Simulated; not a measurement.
Computed results, one entry a study.

```json
{"subject": "Cl-terminated Sn(111) slab, 1 bilayer: the cell at rest", "lattice_ang": [[4.8313, 0.0, 0.0], [-2.4156, 4.184, -0.0], [0.0, -0.0, 35.1535]], "atoms": [["Cl", 0.0, 1.0, 0.1892], ["Cl", 0.3333, 0.6667, 0.3421], ["Sn", 0.0, 1.0, 0.2561], ["Sn", 0.3333, 0.6667, 0.2752]], "method": "DFT PBEsol, scalar-relativistic, plane waves, PAW; PAW set soft_1", "program": "unnamed code", "settings_of_one_run": "cutoff 420 eV, 12×12×1 k-mesh, Methfessel-Paxton occupations, smearing width 0.2 eV, PAW set soft 1", "cost": "4 runs, 57 s in all on 4 threads of Intel Xeon 6975P-C (Granite Rapids), shared host (the runs of this entry)", "notes": "Values taken over the cell’s volume include its vacuum. The program’s warnings: xc potential rough in thin density. Spin-orbit coupling is left out, which can matter for the heavy elements here. The PAW files were made for PBE and serve the other functionals too. The starting cell was built on a prototype and not taken from a measurement.", "results": {"space_group_after_relaxation_within_0p01_a": "P-3m1", "lattice_constant_a": "4.831 Å", "lattice_constant_b": "4.831 Å", "area_per_atom": "5.05 Å²"}}
```

[Logs are printed without paths, hosts, clocks, repeated set-up lines and the standing remarks that a program may print on its own settings, such as how far it seeks lower states.]

[Hosts, paths, dates, database ids (printed as entryN), source tags and the programs' standing remarks are cut or masked in the printed files.]
